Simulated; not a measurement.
# Screened interactions in CsTcF3 (cubic perovskite) (Pm-3m)

Aim: U, U′ and J for the Tc d shell of CsTcF3 (cubic perovskite) (Pm-3m).

Main program and level: unnamed code; non-magnetic PBE, then constrained RPA, plane waves, PAW.

The structure was built from a prototype and need not be the compound's stable phase.

## Step 1: The structure

Symmetry: Pm-3m, No. 221, cubic system. The conventional cell has a = 4.339 Å, b = 4.339 Å, c = 4.339 Å, α = 90.00°, β = 90.00°, γ = 90.00°. Nearest to Cs lie 12 F at 3.07 Å. Nearest to Tc lie 6 F at 2.17 Å. F has 2 Tc at 2.17 Å and 4 Cs at 3.07 Å nearest. Farther neighbours and most contacts between anions are not listed.

The structure was relaxed with PBE. The structure type comes from a generator and need not be one that this composition takes. The structure was generated from a model, not taken from a measurement. The runs that relaxed it are not among those shown. The program's search for lower electronic states was switched off, so nothing shows that the state found is the lowest. Spin-orbit coupling is left out unless a step names it. The default PAW set here is soft_2. Its files were made with PBE.

## Step 2: PBE bands and orbital weights

This step: DFT, PBE, plane waves, PAW.

Contents of input.yaml:

```yaml
crystal:
  lattice:
    - [0.0, -4.33929652, 0.0]
    - [0.0, 0.0, 4.33929652]
    - [-4.33929652, 0.0, 0.0]
  atoms:
    - { symbol: Cs, position: [0.0, 0.0, 0.0] }
    - { symbol: Tc, position: [0.5, 0.5, 0.5] }
    - { symbol: F, position: [0.5, 0.5, 0.0] }
    - { symbol: F, position: [0.5, 0.0, 0.5] }
    - { symbol: F, position: [0.0, 0.5, 0.5] }
kpoints:
  mp_grid: { grid: [6, 6, 6] }
  band_path:
    path:
      - [[0.0, 0.0, 0.0], [0.0, 0.5, 0.0], [0.5, 0.5, 0.0], [0.0, 0.0, 0.0], [0.5, 0.5, 0.5], [0.0, 0.5, 0.0]]
      - [[0.5, 0.5, 0.5], [0.5, 0.5, 0.0]]
    npoints: 10
hamiltonian:
  xc: pbe
scf:
  occupations: { method: gaussian, width: 0.08 }
  n_extra_bands: 19
  max_iter: 150
  lower_state_search: "off"
output:
  eigenvalues: true
  forces: true
  stress: true
  fatbands: true
  write_density: true
  write_potential: true
  elf: true
  volumetric_format: npy
```

Started as:

```sh
dft run input.yaml --threads 4 --pin off --max-ram 9216MiB --backend cpu --events-out ev --progress --plain --runs-dir out
```

Numbers of over 12 decimals in the logs are rounded to 6 here.

The log of the run:

```text
scf.n_extra_bands = 19 over 23 filled bands (N_el = 45.0): the run solves 42 bands
Engine: dft, aarch64-unknown-linux-gnu
Pseudopotentials: kind: paw
Pseudopotential: Cs, paw, valence charge 9, recommended cutoff 420 eV (normal), Cs.paw
Pseudopotential: Tc, paw, valence charge 15, recommended cutoff 500 eV (normal), Tc.paw
Pseudopotential: F, paw, valence charge 7, recommended cutoff 420 eV (normal), F.paw
Functional definition: PBE
  parameter kappa = 0.804
  parameter beta = 0.066725
  exchange = pbe_x(kappa = kappa, mu = beta*pi^2/3)
  correlation = pbe_c(beta = beta)
Crystal: 5 atoms, lattice volume = 81.707 Å³
Basis set: ecut = 500 eV, 2103 PW (Γ), exchange–correlation on 64×64×64 points (8 copies of the dense FFT grid, shifted against one another)
Bands: 42, of which v1, the nominal top of the filled ones, is band 23 counted from 1 (22 counted from 0)
Symmetry: 48 space group operations
Space group: Pm-3m (ITA 221), of the structure as read, at distance tolerance 4.3e-5 Å
k-points: 20 of 216
Non-local potential: Cs, projectors of the file, l = 0: 3, l = 1: 2, l = 2: 2, l = 3: 2
Non-local potential: Tc, projectors of the file, l = 0: 3, l = 1: 3, l = 2: 2, l = 3: 2
Non-local potential: F, projectors of the file, l = 0: 2, l = 1: 2, l = 2: 1
PAW form: soft (Blöchl's): semilocal exchange-correlation on the pseudo side does not see the compensation charge
PAW one-centre angular grid: Cs, 194 points (default); XC on 64 Gauss nodes
PAW one-centre angular grid: Tc, 590 points (default); XC on 64 Gauss nodes
PAW one-centre angular grid: F, 110 points (default); XC on 64 Gauss nodes
Initial density: superposition of atomic densities (chi_scale 0.1, normalization cell, long waves kept (reshape's long-wave potential 0.00 eV rms))
Initial wavefunctions: pseudopotential atomic-orbital guess
Functional: x = pbe(κ = 0.804, μ = 0.219515), c = pbe(β = 0.066725)
SCF iter   1: F=—  HF=-13504.888048 eV  |F-HF|=—  |Δ(HF+E_count)|=         —  Δρ=2.83e-1  dr2=7.05e1  ethr=3.10e-3  ⟨swp⟩=6.0  Hψ=3897  notcnv=0  defer=122
preconditioner: auto → Kerker (q_TF=auto, 2.470 Å⁻¹)  [metal: Δε(μ)=0.035 eV  Ē_g=16.929 eV  σ=0.080 eV  W_gap=0.24  n_scr=18 (ndim 8)  ℏωp=25.0 eV  f_vac=0.000  D(μ)=8.09/eV (n_scr^D=92)]
SCF iter   2: F=—  HF=-13497.937599 eV  |F-HF|=—  |Δ(HF+E_count)|=    6.95e0  Δρ=1.46e-1  dr2=1.97e1  ethr=3.10e-3  ⟨swp⟩=2.3  Hψ=1517  notcnv=0  defer=238
SCF iter   3: F=—  HF=-13494.563770 eV  |F-HF|=—  |Δ(HF+E_count)|=    3.37e0  Δρ=4.29e-2  dr2=2.36e0  ethr=3.10e-3  ⟨swp⟩=3.2  Hψ=1547  notcnv=0  defer=239
SCF iter   4: F=—  HF=-13493.955525 eV  |F-HF|=—  |Δ(HF+E_count)|=   6.08e-1  Δρ=1.41e-2  dr2=1.81e-1  ethr=3.10e-3  ⟨swp⟩=2.0  Hψ=1181  notcnv=0  defer=244
SCF iter   5: F=—  HF=-13493.926168 eV  |F-HF|=—  |Δ(HF+E_count)|=   2.94e-2  Δρ=4.79e-3  dr2=2.65e-2  ethr=4.03e-4  ⟨swp⟩=2.0  Hψ=1097  notcnv=0  defer=244
SCF iter   6: F=—  HF=-13493.921517 eV  |F-HF|=—  |Δ(HF+E_count)|=   4.65e-3  Δρ=1.61e-3  dr2=2.93e-3  ethr=5.89e-5  ⟨swp⟩=1.9  Hψ=644  notcnv=0  defer=244
SCF iter   7: F=—  HF=-13493.921059 eV  |F-HF|=—  |Δ(HF+E_count)|=   4.59e-4  Δρ=4.41e-4  dr2=3.44e-4  ethr=6.52e-6  ⟨swp⟩=2.0  Hψ=646  notcnv=0  defer=244
SCF iter   8: F=—  HF=-13493.920961 eV  |F-HF|=—  |Δ(HF+E_count)|=   9.75e-5  Δρ=1.52e-4  dr2=3.42e-5  ethr=7.65e-7  ⟨swp⟩=2.1  Hψ=730  notcnv=0  defer=244
SCF iter   9: F=—  HF=-13493.920281 eV  |F-HF|=—  |Δ(HF+E_count)|=   6.80e-4  Δρ=3.55e-5  dr2=1.49e-6  ethr=7.61e-8  ⟨swp⟩=2.0  Hψ=1044  notcnv=0  defer=244
SCF iter  10: F=-13493.920281 eV  HF=-13493.920281 eV  |F-HF|=3.33e-8  |Δ(HF+E_count)|=   8.49e-8  Δρ=7.39e-6  dr2=2.59e-8  ethr=2.22e-10  ⟨swp⟩=13.7  Hψ=6754  notcnv=0
SCF 1 converged in 10 iterations: F = -13493.920281 eV  dr2 = 2.59e-8
  greatest PAW one-centre occupation: 0.988 electrons in one spin orbital (limit 2), on the Tc atom at site 1 (counted from 0), in its partial waves of l = 0
NSCF: frozen V_eff on 62 k-points
SCF converged after 10 iterations
Free energy (F): -13493.920281 eV
Harris-Foulkes:  -13493.920281 eV  (|F-HF|=3.33e-8)
Internal energy: -13493.906207 eV  (E = F + TS)
E sigma→0 (E₀):  -13493.913244 eV
Entropy (-TS):   -0.014074 eV (-2.815 meV/atom)
Fermi energy:    9.843386 eV
--- Per-component energies (eV) ---
  E_band       = -289.034177
  E_kinetic    = 1387.920764
  E_local      = -4010.159095  (includes V_loc(G=0)·N_el)
  E_nonlocal   = 538.692907
  E_hartree    = 1429.438321
  E_xc         = -651.452175
  E_vxc        = -725.765170  (∫ρ·V_xc dr)
  E_paw        = -8946.726107  (= ΣΔE_a)
  E_vpaw       = -338.599763  (= ΣTr[D̂ρ^β])
  E_aug_tail   = 0.003187  (compensation charges beyond the density's cutoff)
  E_ewald      = -3241.624009
  E_smearing   = -0.014074  (= −TS)
  E_closure    = 0.000000  (closes the sum)
  Σ components = -13493.920281   (vs F -13493.920281, Δ=0.00e0)
--- Forces (eV/Å), atoms counted from 1 ---
  atom   1  Cs     0.00000000     0.00000000    -0.00000000
  atom   2  Tc    -0.00000000     0.00000000     0.00000000
  atom   3  F     -0.00000000    -0.00000000     0.00000000
  atom   4  F     -0.00000000     0.00000000    -0.00000000
  atom   5  F     -0.00000000     0.00000000     0.00000000
  max |Σ_I F_I| component: 1.64e-28 eV/Å
--- Stress (GPa, compression-positive) ---
        0.042938       0.000000      -0.000000
        0.000000       0.042938       0.000000
       -0.000000       0.000000       0.042938
  P = ⅓ Tr σ = 0.0429 GPa (0.429 kbar)
--- Band table (eV; the first three rows and the last of 20) ---
  k-point 0: bands = [... 19 lower, 4.5083, 8.7395, 8.7395, 8.7395, 10.0304, 10.0304, 11.8435, 13.7542, ... 15 higher]
  k-point 1: bands = [... 19 lower, 4.4156, 8.7555, 8.9518, 8.9518, 10.0438, 10.4551, 12.3333, 13.9393, ... 15 higher]
  k-point 2: bands = [... 19 lower, 4.1961, 8.7881, 9.3715, 9.3715, 10.0678, 11.0949, 13.4618, 14.3419, ... 15 higher]
  k-point 19: bands = [... 19 lower, 4.4298, 10.1275, 10.1275, 10.1275, 12.7831, 12.7831, 13.9777, 13.9777, ... 15 higher]
```

Wall time 4.5 s (4 threads of Arm Neoverse V1, shared host); peak memory 0.46 GiB; 17 s of CPU time.

This step gave:

| Property | Result |
| --- | --- |
| pressure | 0.04294 GPa |

The electronic bands at the labelled points (eV, zero at the Fermi level):

| point | band 20 | band 21 | band 22 | band 23 | band 24 | band 25 | band 26 | band 27 |
| --- | --- | --- | --- | --- | --- | --- | --- | --- |
| Γ | -5.34 | -1.10 | -1.10 | -1.10 | 0.19 | 0.19 | 2.00 | 3.91 |
| halfway | -5.53 | -1.07 | -0.68 | -0.68 | 0.21 | 0.96 | 3.02 | 4.29 |
| X | -5.85 | -1.04 | -0.26 | -0.26 | 0.24 | 1.50 | 4.41 | 4.72 |
| halfway | -5.47 | -0.66 | -0.28 | -0.01 | 0.61 | 2.15 | 4.88 | 5.00 |
| M | -5.42 | -0.29 | -0.29 | 0.27 | 0.68 | 2.93 | 4.47 | 5.63 |
| halfway | -5.35 | -0.68 | -0.66 | -0.36 | 0.55 | 1.55 | 3.76 | 4.78 |
| Γ | -5.34 | -1.10 | -1.10 | -1.10 | 0.19 | 0.19 | 2.00 | 3.91 |
| halfway | -5.50 | -0.36 | -0.36 | -0.35 | 1.55 | 1.55 | 4.09 | 5.49 |
| R | -5.41 | 0.28 | 0.28 | 0.28 | 2.94 | 2.94 | 4.13 | 4.13 |
| halfway | -5.53 | -0.36 | -0.04 | 0.00 | 1.53 | 2.30 | 4.84 | 5.30 |
| X | -5.85 | -1.04 | -0.26 | -0.26 | 0.24 | 1.50 | 4.41 | 4.72 |
| jump to R | -5.41 | 0.28 | 0.28 | 0.28 | 2.94 | 2.94 | 4.13 | 4.13 |
| halfway | -5.42 | -0.03 | -0.03 | 0.27 | 1.81 | 2.94 | 4.36 | 5.21 |
| M | -5.42 | -0.29 | -0.29 | 0.27 | 0.68 | 2.93 | 4.47 | 5.63 |

Of the projections kept (Tc 4d, F 2p), the largest for each band there; the rest of the weight can lie on other orbitals:

| point | band 20 | band 21 | band 22 | band 23 | band 24 | band 25 | band 26 | band 27 |
| --- | --- | --- | --- | --- | --- | --- | --- | --- |
| Γ | F 2p 0.86 | Tc 4d 0.99 | Tc 4d 0.99 | Tc 4d 0.99 | Tc 4d 0.94 | Tc 4d 0.94 | - | - |
| X | F 2p 0.78 | Tc 4d 0.99 | Tc 4d 0.90 | Tc 4d 0.90 | Tc 4d 0.94 | Tc 4d 0.73 | F 2p 0.07 | F 2p 0.01 |
| M | F 2p 1.00 | Tc 4d 0.89 | Tc 4d 0.89 | Tc 4d 0.85 | Tc 4d 0.83 | Tc 4d 0.74 | F 2p 0.12 | F 2p 0.01 |
| Γ | F 2p 0.86 | Tc 4d 0.99 | Tc 4d 0.99 | Tc 4d 0.99 | Tc 4d 0.94 | Tc 4d 0.94 | - | - |
| R | F 2p 1.00 | Tc 4d 0.86 | Tc 4d 0.86 | Tc 4d 0.86 | Tc 4d 0.74 | Tc 4d 0.74 | - | - |
| X | F 2p 0.78 | Tc 4d 0.99 | Tc 4d 0.90 | Tc 4d 0.90 | Tc 4d 0.94 | Tc 4d 0.73 | F 2p 0.07 | F 2p 0.01 |

ELF in the ac plane at fractional y = 0.500, with atoms of Tc and F within 0.2 Å of it. It is the smooth field of the valence electrons, not physical close to the nuclei.

Ten even steps from '0' (0.00) to '9' (0.80), each cell a mean:
```
00027997995100
00014799962000
10001244320001
64101211121025
98412654652269
99722886861399
68821652641497
89822775851499
99613776862279
76212321221147
21001122210012
00002688741000
00016998984000
00027986996100
```
Columns run along a (4.3 Å), rows up along c (4.3 Å). Atoms in or near the plane, at fractional coordinates: Tc at (0.50, 0.50), F at (0.50, 0.00), F at (0.00, 0.50).

Valence density in the ac plane at fractional y = 0.500, with atoms of Tc and F within 0.2 Å of it. It is the smooth field of the valence electrons, not physical close to the nuclei.

Ten even steps from '_' (0 e/Å³) to '@' (12 e/Å³), each cell a mean:
```
__________..++##--__________
____________..::..__________
____________________________
____________________________
..________....::..__________
++::______::++++==..____..--
@@++..____--++++++::____::##
##--______--++++++..____..++
::..______..----::..______..
____________________________
____________________________
______________..____________
__________..--++::__________
__________::##@@++..________
```
Columns run along a (4.3 Å), rows up along c (4.3 Å). Atoms in or near the plane, at fractional coordinates: Tc at (0.50, 0.50), F at (0.50, 0.00), F at (0.00, 0.50).

(Part 1 of 2 ends here.)

[Paths, hosts, dates, memory and timing lines, banners, echoed tables and standing remarks are left out of the program output.]

[Logs are printed without paths, hosts, clocks, repeated set-up lines and the standing remarks that a program may print on its own settings, such as how far it seeks lower states.]

[Runs of the session that timed out or met a known fault of the program may be left out.]

[Hosts, paths, dates, database ids (printed as entryN), source tags and the programs' standing remarks are cut or masked in the printed files.]
